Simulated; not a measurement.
# Offsets and T(E) for CdSe/CdS, part 2 of 4

Is the second crystal in CdSe/CdS a barrier for electrons, for holes, or both? The lead is CdSe wurtzite(0001) and the layer set into it CdS wurtzite(0001), on a common net of side 4.295 Å (-2.2 % and +2.3 % against typed lattice constants near PBE's). Layer spacings come from each crystal relaxed along the normal on that net, and the joins take bond lengths estimated from both crystals. The first steps treat the bulk crystals alone. LDA has lattice constants of its own, so the true strain differs. A measured valence offset exists (0.42 eV, CdSe higher) and is compared at the end.

LDA DFT, plane waves, PAW files (the session's first sound run).

So far. Step 3 (Band edges, strain -0.0216, crystal CdSe wurtzite(0001)): The searched edges give 0.454 eV, as on the mesh.

### 4. Relaxing along the normal, strain 0.0226, crystal CdS wurtzite(0001)

System of this step: CdS. It takes space group P6_3mc (No. 186, hexagonal). The conventional cell has a = 4.295 Å, b = 4.295 Å, c = 6.732 Å, α = 90.00°, β = 90.00°, γ = 120.00°. Cd has 4 S at 2.54 to 2.61 Å nearest. Nearest to S lie 4 Cd at 2.54 to 2.61 Å. Farther neighbours and most contacts between anions are not listed.

The crystal is held to the common net and relaxed along the normal.

input.yaml

```yaml
crystal:
  lattice:
    - [4.295, 0.0, 0.0]
    - [-2.1475, 3.7195791093, 0.0]
    - [0.0, 0.0, 6.7317]
  atoms:
    - { symbol: Cd, position: [0.3333333333, 0.6666666667, 0.0] }
    - { symbol: S, position: [0.3333333333, 0.6666666667, 0.377] }
    - { symbol: Cd, position: [0.6666666667, 0.3333333333, 0.5] }
    - { symbol: S, position: [0.6666666667, 0.3333333333, 0.877] }
kpoints:
  mp_grid: { grid: [6, 6, 4] }
scf:
  occupations: { method: fixed }
  max_iter: 120
hamiltonian:
  xc: lda
output: {}
relax:
  f_tol: 0.01
  max_steps: 40
  cell: { fix: [a, b, angles] }
```

Started as:

```sh
dft run input.yaml --threads 4 --pin off --max-ram 16384MiB --backend cpu --events-out ev --progress --plain --runs-dir out
```

Numbers of over 12 decimals in the logs are rounded to 6 here.

What it wrote:

```text
[...]
Crystal: 4 atoms, lattice volume = 107.543 Å³
Basis set: ecut = 420 eV, 2093 PW (Γ)
Bands: 32, of which v1, the nominal top of the filled ones, is band 26 counted from 1 (25 counted from 0)
Symmetry: 12 space group operations
[...]
k-points: 21 of 144 (time reversal used)
[...]
SCF iter   1: F=—  HF=-17977.032208 eV  |F-HF|=—  |Δ(HF+E_count)|=         —  Δρ=8.32e-3  dr2=7.94e-2  ethr=1.77e-3  ⟨swp⟩=4.9  Hψ=2277  notcnv=0  defer=82
[...]
SCF iter   7: F=-17977.006819 eV  HF=-17977.006819 eV  |F-HF|=4.50e-9  |Δ(HF+E_count)|=   2.59e-7  Δρ=3.58e-6  dr2=1.65e-8  ethr=1.92e-10  ⟨swp⟩=4.0  Hψ=2185  notcnv=0
SCF 1 converged in 7 iterations: F = -17977.006819 eV  dr2 = 1.65e-8
[...]
relax step   1: F+E_penalty+E_count = -17977.00681884 eV  Δ(F+E_penalty+E_count) = +0.000e0 eV  max|allowed force component| = 1.569e-1 eV/Å  Δτ_max = 0.0000 Å  P = -6.057 GPa  Ω = 107.543 Å³  fix = [a, b, alpha, beta, gamma]  reactions: a -7.000, b -7.000 GPa  (7 SCF iters, dr2 threshold 1.00e-7 eV, accepted)
Crystal: 4 atoms, lattice volume = 102.261 Å³
Basis set: ecut = 420 eV, 1983 PW (Γ)
[...]
SCF iter   6: F=-17977.111967 eV  HF=-17977.111967 eV  |F-HF|=1.15e-7  |Δ(HF+E_count)|=   7.24e-7  Δρ=1.13e-5  dr2=2.29e-7  ethr=7.69e-10  ⟨swp⟩=4.0  Hψ=2183  notcnv=0
SCF 2 converged in 6 iterations: F = -17977.111967 eV  dr2 = 2.29e-7
[...]
relax step   2: F+E_penalty+E_count = -17977.11196693 eV  Δ(F+E_penalty+E_count) = -1.051e-1 eV  max|allowed force component| = 1.296e-1 eV/Å  Δτ_max = 0.0485 Å  P = -4.022 GPa  Ω = 102.261 Å³  energy of the carried Pulay correction = +5.149e-4 eV  fix = [a, b, alpha, beta, gamma]  reactions: a -5.753, b -5.753 GPa  (6 SCF iters, dr2 threshold 4.00e-7 eV, accepted)
Crystal: 4 atoms, lattice volume = 100.529 Å³
Basis set: ecut = 420 eV, 1971 PW (Γ)
[...]
SCF iter   6: F=-17977.123225 eV  HF=-17977.123225 eV  |F-HF|=1.35e-8  |Δ(HF+E_count)|=   8.23e-8  Δρ=5.02e-6  dr2=4.35e-8  ethr=7.69e-10  ⟨swp⟩=4.0  Hψ=1913  notcnv=0
SCF 3 converged in 6 iterations: F = -17977.123225 eV  dr2 = 4.35e-8
relax step   3: F+E_penalty+E_count = -17977.12322488 eV  Δ(F+E_penalty+E_count) = -1.126e-2 eV  max|allowed force component| = 7.238e-2 eV/Å  Δτ_max = 0.0250 Å  P = -3.347 GPa  Ω = 100.529 Å³  energy of the carried Pulay correction = +6.894e-4 eV  fix = [a, b, alpha, beta, gamma]  reactions: a -5.143, b -5.143 GPa  (6 SCF iters, dr2 threshold 4.00e-7 eV, accepted)
[...]
relax step   4: F+E_penalty+E_count = -17977.12472393 eV  Δ(F+E_penalty+E_count) = -1.499e-3 eV  max|allowed force component| = 9.942e-3 eV/Å  Δτ_max = 0.0141 Å  P = -3.315 GPa  Ω = 100.201 Å³  energy of the carried Pulay correction = +7.229e-4 eV  fix = [a, b, alpha, beta, gamma]  reactions: a -4.919, b -4.919 GPa  (5 SCF iters, dr2 threshold 3.27e-7 eV, accepted)
[...]
relax step   5: F+E_penalty+E_count = -17977.12476382 eV  Δ(F+E_penalty+E_count) = -3.989e-5 eV  max|allowed force component| = 1.904e-4 eV/Å  Δτ_max = 0.0005 Å  P = -3.271 GPa  Ω = 100.129 Å³  energy of the carried Pulay correction = +7.302e-4 eV  fix = [a, b, alpha, beta, gamma]  reactions: a -4.907, b -4.907 GPa  (4 SCF iters, dr2 threshold 2.99e-8 eV, accepted)
[...]
SCF iter   5: F=-17977.124008 eV  HF=-17977.124008 eV  |F-HF|=1.09e-11  |Δ(HF+E_count)|=  2.66e-10  Δρ=1.26e-7  dr2=2.73e-11  ethr=1.00e-12  ⟨swp⟩=4.0  Hψ=2188  notcnv=0
SCF 6 converged in 5 iterations: F = -17977.124008 eV  dr2 = 2.73e-11
relax step   6: F+E_penalty+E_count = -17977.12400823 eV  Δ(F+E_penalty+E_count) = +7.556e-4 eV  max|allowed force component| = 2.381e-4 eV/Å  Δτ_max = 0.0000 Å  P = -3.270 GPa  Ω = 100.129 Å³  fix = [a, b, alpha, beta, gamma]  reactions: a -4.906, b -4.906 GPa  stress off target by 9.07e-4 GPa on what of the cell is left free  SCF on the basis re-selected at this cell (its energy is not comparable with the rows above)  (5 SCF iters)
[...]
SCF converged after 5 iterations
Free energy (F): -17977.124008 eV
[...]
Internal energy: -17977.124008 eV  (E = F + TS)
E sigma→0 (E₀):  -17977.124008 eV
Fermi energy:    6.521666 eV
[...]
--- Forces (eV/Å), atoms counted from 1 ---
  atom   1  Cd    -0.00000000     0.00000000     0.00023796
  atom   2  S     -0.00000000     0.00000000    -0.00023820
  atom   3  Cd    -0.00000000    -0.00000000     0.00023796
  atom   4  S     -0.00000000    -0.00000000    -0.00023820
  max |Σ_I F_I| component: 4.75e-7 eV/Å
--- Stress (GPa, compression-positive) ---
       -4.906201      -0.000000      -0.000000
       -0.000000      -4.906201      -0.000000
       -0.000000      -0.000000       0.000907
  P = ⅓ Tr σ = -3.2705 GPa (-32.705 kbar)
--- Relaxed structure (5 steps of the walk, 5 accepted, 1 SCFs on fresh bases) ---
[...]
cell:  # Å, volume = 100.1287 Å³
    - [4.295000, 0, 0]
    - [-2.147500, 3.719579, 0]
    - [0, 0, 6.267603]
  atoms:
    - { symbol: Cd, position: [0.333333, 0.666667, -0.012938] }
    - { symbol: S, position: [0.333333, 0.666667, 0.389938] }
    - { symbol: Cd, position: [0.666667, 0.333333, 0.487062] }
    - { symbol: S, position: [0.666667, 0.333333, 0.889938] }
```

The job ended after 7.3 s (4 threads of Arm Neoverse V1, shared host; peak memory 0.37 GiB).

Relaxation path:

```csv
step,energy less that of the first step (eV),largest force component (eV/Å),pressure (GPa),volume (Å³)
1,0.0000,0.1569,-6.06,107.54
2,-0.1051,0.1296,-4.02,102.26
3,-0.1164,0.0724,-3.35,100.53
4,-0.1179,0.0099,-3.32,100.20
5,-0.1179,0.0002,-3.27,100.13
6*,-0.1172,0.0002,-3.27,100.13
```

Relaxation steps marked * repeat the geometry before them on a plane-wave basis chosen anew for their cell, so energy and pressure can jump there.

Forces are held to the 12 operations that the run works with; a distortion that breaks them can't arise in this run.

| conventional cell, symmetrised | before | after | change |
| --- | --- | --- | --- |
| a (Å) | 4.295 | 4.295 | +0.0 % |
| b (Å) | 4.295 | 4.295 | +0.0 % |
| c (Å) | 6.732 | 6.268 | -6.9 % |
| volume (Å³/atom) | 26.89 | 25.03 | -6.9 % |

The atoms that moved most (Å, as changes of fractional coordinates times the final cell):

```csv
atom,dx,dy,dz,length
Cd1,0.000,0.000,-0.081,0.081
S4,0.000,0.000,0.081,0.081
S2,0.000,0.000,0.081,0.081
Cd3,0.000,0.000,-0.081,0.081
```

Final coordinates:

```xyz
4
Lattice="4.2950 0.0000 0.0000 -2.1475 3.7196 0.0000 0.0000 0.0000 6.2676" Properties=species:S:1:pos:R:3 pbc="T T T"
Cd    0.0000    2.4797   -0.0811
S     0.0000    2.4797    2.4440
Cd    2.1475    1.2399    3.0527
S     2.1475    1.2399    5.5778
```

Numbers from this step:

| Item | Value |
| --- | --- |
| free energy | -17977.1240 eV |
| Fermi energy | 6.522 eV |
| pressure | -3.270 GPa |

The relaxation ends with a largest force component of 2.4e-4 eV/Å.

### 5. The bulk crystal and its band edges, strain 0.0226, crystal CdS wurtzite(0001)

The band edges of the next crystal.

input.yaml

```yaml
crystal:
  lattice:
    - [4.295, 0.0, 0.0]
    - [-2.1475, 3.7195791093, 0.0]
    - [0.0, 0.0, 6.2676030566]
  atoms:
    - { symbol: Cd, position: [0.3333333333, 0.6666666667, -0.0129384223] }
    - { symbol: S, position: [0.3333333333, 0.6666666667, 0.3899384223] }
    - { symbol: Cd, position: [0.6666666667, 0.3333333333, 0.4870615777] }
    - { symbol: S, position: [0.6666666667, 0.3333333333, 0.8899384223] }
kpoints:
  mp_grid: { grid: [8, 8, 4] }
  band_path: { path: [VBM, CBM], npoints: 24 }
scf:
  occupations: { method: fixed }
  max_iter: 120
hamiltonian:
  xc: lda
output:
  eigenvalues: true
checkpoint:
  write: CdS.run
  compress: false
  write_wavefunctions: false
```

What it wrote:

```text
[...]
Crystal: 4 atoms, lattice volume = 100.129 Å³
Basis set: ecut = 420 eV, 1971 PW (Γ)
Bands: 32, of which v1, the nominal top of the filled ones, is band 26 counted from 1 (25 counted from 0)
Symmetry: 12 space group operations
[...]
k-points: 30 of 256 (time reversal used)
[...]
SCF iter   1: F=—  HF=-17977.148172 eV  |F-HF|=—  |Δ(HF+E_count)|=         —  Δρ=8.40e-3  dr2=6.86e-2  ethr=1.77e-3  ⟨swp⟩=4.8  Hψ=3243  notcnv=0  defer=120
[...]
SCF iter   7: F=-17977.126057 eV  HF=-17977.126057 eV  |F-HF|=1.98e-9  |Δ(HF+E_count)|=   2.31e-7  Δρ=3.41e-6  dr2=1.33e-8  ethr=1.92e-10  ⟨swp⟩=7.8  Hψ=3390  notcnv=0
SCF 1 converged in 7 iterations: F = -17977.126057 eV  dr2 = 1.33e-8
[...]
SCF converged after 7 iterations
Free energy (F): -17977.126057 eV
[...]
Internal energy: -17977.126057 eV  (E = F + TS)
E sigma→0 (E₀):  -17977.126057 eV
Fermi energy:    6.520914 eV
[...]
--- Band table (eV; the first three rows and the last of 30) ---
  k-point 0: bands = [... 22 lower, 5.4982, 6.3878, 6.3878, 6.5209, 7.3922, 8.2631, 12.3573, 12.3573, ... 2 higher]
  k-point 1: bands = [... 22 lower, 5.6253, 5.6253, 6.2555, 6.2555, 8.4071, 8.5014, 12.3827, 12.3827, ... 2 higher]
  k-point 2: bands = [... 22 lower, 5.9375, 5.9375, 5.9375, 5.9375, 8.9561, 8.9561, 12.6529, 12.6529, ... 2 higher]
  k-point 29: bands = [... 22 lower, 4.0929, 4.0929, 5.7901, 5.7901, 10.9766, 10.9766, 12.0001, 12.0001, ... 2 higher]
```

Wall time 6.8 s (4 threads); peak memory 0.37 GiB; 26 s of CPU time.

This step gave:

| Quantity | Value |
| --- | --- |
| free energy | -17977.1261 eV |
| Fermi energy | 6.521 eV |
| gap on the k-mesh | 0.8713 eV |
| gap on path | 0.8713 eV, by band count; negative where bands overlap |
| edge places on path | 0, 0.008798 1/A along the path |

The electronic bands at the labelled points (eV, zero at the Fermi level (highest filled level under fixed occupations); v1 is the highest filled band, c1 the lowest empty one):

```csv
point,v4,v3,v2,v1,c1,c2,c3,c4
VBM,-1.02,-0.14,-0.13,0.00,0.87,1.74,5.84,5.84
halfway,-1.02,-0.13,-0.13,0.00,0.87,1.74,5.84,5.84
CBM,-1.02,-0.13,-0.13,0.00,0.87,1.74,5.84,5.84
```

The searched edges give 0.871 eV, as on the mesh.

### 6. T(E) of the stack, 20 atoms

This step: LDA DFT, plane waves, PAW files; ballistic transmission by layer matching, the first crystal as both leads.

System of this step: CdSe (16) / CdS (4). The cell holds 20 atoms: 8 Se, 10 Cd and 2 S. Cell: a = 4.295 Å, b = 4.295 Å, c = 33.759 Å, α = 90.0°, β = 90.0°, γ = 120.0°. Regions: 0: CdSe, 16 atoms (8 Se and 8 Cd); 1: CdS, 4 atoms (2 S and 2 Cd). The structure's axis is c.

The layer is set into the first crystal, whose middle serves as both leads. T(E) is solved over a window about the lead's gap, at the wavevectors (0, 0).

input.yaml

```yaml
crystal:
  lattice:
    - [4.295, 0.0, 0.0]
    - [-2.1475, 3.7195791093, 0.0]
    - [0.0, 0.0, 33.7588901302]
  atoms:
    - { symbol: Se, position: [0.3333333333, 0.6666666667, 0.0] }
    - { symbol: Cd, position: [0.6666666667, 0.3333333333, 0.0244581583] }
    - { symbol: Se, position: [0.6666666667, 0.3333333333, 0.1017927684] }
    - { symbol: Cd, position: [0.3333333333, 0.6666666667, 0.1262509267] }
    - { symbol: Se, position: [0.3333333333, 0.6666666667, 0.2035855368] }
    - { symbol: Cd, position: [0.6666666667, 0.3333333333, 0.2280436951] }
    - { symbol: Se, position: [0.6666666667, 0.3333333333, 0.3053783052] }
    - { symbol: Cd, position: [0.3333333333, 0.6666666667, 0.3298364635] }
    - { symbol: Se, position: [0.3333333333, 0.6666666667, 0.4071710736] }
    - { symbol: Cd, position: [0.6666666667, 0.3333333333, 0.4316292319] }
    - { symbol: Se, position: [0.6666666667, 0.3333333333, 0.508963842] }
    - { symbol: Cd, position: [0.3333333333, 0.6666666667, 0.5334220003] }
    - { symbol: Se, position: [0.3333333333, 0.6666666667, 0.6107566104] }
    - { symbol: Cd, position: [0.6666666667, 0.3333333333, 0.6352147687] }
    - { symbol: Se, position: [0.6666666667, 0.3333333333, 0.7125493787] }
    - { symbol: Cd, position: [0.3333333333, 0.6666666667, 0.7370075371] }
    - { symbol: S, position: [0.3333333333, 0.6666666667, 0.8108518301] }
    - { symbol: Cd, position: [0.6666666667, 0.3333333333, 0.8288835065] }
    - { symbol: S, position: [0.6666666667, 0.3333333333, 0.9036807565] }
    - { symbol: Cd, position: [0.3333333333, 0.6666666667, 0.921712433] }
kpoints:
  mp_grid: { grid: [8, 8, 1] }
scf:
  occupations: { method: fermi_dirac, width: 0.02585 }
  max_iter: 120
hamiltonian:
  xc: lda
output:
  eigenvalues: true
  transmission:
    leads: [[6, 10]]
    kpoints: [[0.0, 0.0]]
    e_range: [-1.73, 2.27]
    de: 0.05
  write_potential: true
  write_density: true
  volumetric_format: npy
```

What it wrote:

```text
[...]
Crystal: 20 atoms, lattice volume = 539.318 Å³
Basis set: ecut = 420 eV, 10511 PW (Γ)
Bands: 204, of which v1, the nominal top of the filled ones, is band 170 counted from 1 (169 counted from 0)
Symmetry: 6 space group operations
[...]
k-points: 10 of 64 (time reversal used)
[...]
SCF iter   1: F=—  HF=-125995.031914 eV  |F-HF|=—  |Δ(HF+E_count)|=         —  Δρ=7.41e-3  dr2=2.45e-1  ethr=1.77e-3  ⟨swp⟩=6.0  Hψ=7119  notcnv=0  defer=15
[...]
SCF iter   8: F=-125994.955903 eV  HF=-125994.955903 eV  |F-HF|=1.27e-8  |Δ(HF+E_count)|=   2.63e-7  Δρ=2.66e-6  dr2=7.52e-8  ethr=2.94e-11  ⟨swp⟩=9.0  Hψ=8340  notcnv=0
SCF 1 converged in 8 iterations: F = -125994.955903 eV  dr2 = 7.52e-8
[...]
transmission: 9 of 43 steps passed
transmission: 17 of 43 steps passed
[...]
transmission: 43 of 43 steps passed
SCF converged after 8 iterations
Free energy (F): -125994.955903 eV
[...]
Internal energy: -125994.955897 eV  (E = F + TS)
E sigma→0 (E₀):  -125994.955900 eV
Entropy (-TS):   -0.000006 eV (-0.000 meV/atom)
Fermi energy:    7.646242 eV
[...]
--- Band table (eV; the first three rows and the last of 10) ---
  k-point 0: bands = [... 166 lower, 7.2899, 7.3264, 7.4252, 7.4252, 7.8483, 8.7151, 8.7240, 8.9436, ... 30 higher]
  k-point 1: bands = [... 166 lower, 7.0623, 7.1569, 7.2475, 7.2989, 8.8341, 9.2532, 9.3042, 9.5514, ... 30 higher]
  k-point 2: bands = [... 166 lower, 6.8108, 6.8451, 6.9324, 6.9986, 9.7604, 9.9215, 9.9947, 10.2228, ... 30 higher]
  k-point 9: bands = [... 166 lower, 6.0622, 6.0957, 6.3038, 6.3550, 10.9972, 11.0211, 11.2914, 11.3521, ... 30 higher]
--- Transmission ---
  basis      : 139 plane waves across, 43 finite elements along
  points     : 1, as listed
  energies   : 81 from -1.730000 to 2.270000 eV about the Fermi level, 0.050000 eV apart; the leads are filled to 0.000000 eV, and channels, transmission and decay are at 0.020000 eV
  crystal 0  : Se2Cd2, at the sites [6, 10], period 6.8728 Å, over 27.49 Å; its Hamiltonian steps by up to 95.5 meV: too much for a lead, lay more layers or, if its atoms are ordered, name the step of that order
    offset         : up to 0.0000 Å between an atom of the period and one for which it stands
    channels       : 0.000000e0 a spin
    conductance    : none, the energies end too early or step too widely for 300 K: set another output.transmission.e_range or a lower de, or, where they end at an eighth of basis.ecutwfc, a higher one
    slowest decay  : 0.0345 /Å at (0.0000, 0.0000)
  junction   : crystal 0 to crystal 0, 15.46 to 42.35 Å
    transmission   : 0.000000e0 a spin
[...]
```

Run time: 53 s. Hardware: 4 threads; peak memory 2.5 GiB.

This step gave:

* free energy: -125994.9559 eV
* Fermi energy: 7.646 eV
* potential step in the lower lead: 95.5 meV
* slowest decay in the lead, at its filling level: 0.0345 Å⁻¹

One spin. Table of transmission, mean over the listed wavevectors by energy, zero at the Fermi level:

```csv
energy (eV),"transmission, mean over the listed wavevectors"
-1.73,0.956
-1.58,0.949
-1.43,0.941
-1.33,0.936
-1.18,0.926
-1.03,1.01
-0.88,1.16
-0.78,1.04
-0.68,1.02
-0.63,0.964
-0.48,0.901
-0.33,0.749
-0.23,0
-0.08,0
0.02,0
0.07,0
0.22,0.951
0.32,0.959
0.47,0.970
0.62,0.981
0.77,0.991
0.87,0.995
1.02,0.998
1.17,1.000
1.32,0.806
1.42,0.941
1.57,0.962
1.67,0.917
1.72,0.780
1.87,0.184
1.97,0
2.12,0
2.27,0
```

Lower lead, k parallel (0, 0); values up to 1.5 1/Å, a degenerate pair printed once or twice; energies at which all values exceed this have no row. The Im kz of the slowest decaying states by energy, zero at the Fermi level:

```
energy (eV)  decay 1 (Å⁻¹)  decay 2 (Å⁻¹)  decay 3 (Å⁻¹)  decay 4 (Å⁻¹)
    -1.4800          0.387           1.07           1.41              -
    -1.2300          0.231           1.06           1.37              -
    -0.9800           1.04           1.33              -              -
    -0.7300           1.03           1.29              -              -
    -0.4800           1.01           1.26              -              -
    -0.2300         0.0137          0.113          0.996           1.22
     0.0200         0.0345          0.304          0.843           1.11
     0.2700          0.398          0.734           1.15           1.19
     0.5200          0.463          0.645           1.11           1.23
     0.7700          0.512          0.560           1.08           1.27
     1.0200          0.470          0.553           1.04           1.30
     1.2700          0.364          0.588          0.995           1.33
     1.5200          0.209          0.620          0.950           1.36
     1.7700          0.653          0.899           1.39              -
     2.0200          0.101          0.118          0.694          0.835
     2.2700          0.183          0.751           1.43              -
```

Lower lead, k parallel (0, 0). Re kz of states that move upwards against energy, zero at the Fermi level:

```
energy (eV)  channel 1 (Å⁻¹)  channel 2 (Å⁻¹)  channel 3 (Å⁻¹)
     -1.580           -0.236                -                -
     -1.380           -0.205                -                -
     -1.180           -0.174                -                -
     -0.980           -0.143            0.240            0.240
     -0.780           -0.111            0.406            0.406
     -0.580           -0.371           -0.371          -0.0786
     -0.380           -0.211           -0.211          -0.0428
     -0.180                -                -                -
      0.020                -                -                -
      0.220           0.0138                -                -
      0.420           0.0599                -                -
      0.620           0.0955                -                -
      0.820            0.130                -                -
      1.020            0.166                -                -
      1.220            0.204                -                -
      1.420            0.245                -                -
      1.620            0.294                -                -
      1.820            0.294            0.366                -
      2.020                -                -                -
```

At the listed wavevectors the lead's channels close after -0.28 eV and open again at +0.22 eV (grid energies). At +0.42 eV, 0.2 eV over the upper of these grid energies, the mean transmission is 0.97, and at -0.48 eV it is 0.90. In the worse lead the potential repeats within 96 meV, which the program flags as too much for a lead, so a field runs through the lead, as a polar stacking gives, or the lead is short.

(Part 2 of 4 ends here.)

[Logs are printed without paths, hosts, clocks, repeated set-up lines and the standing remarks that a program may print on its own settings, such as how far it seeks lower states.]

[Hosts, paths, dates, database ids (printed as entryN), source tags and the programs' standing remarks are cut or masked in the printed files.]
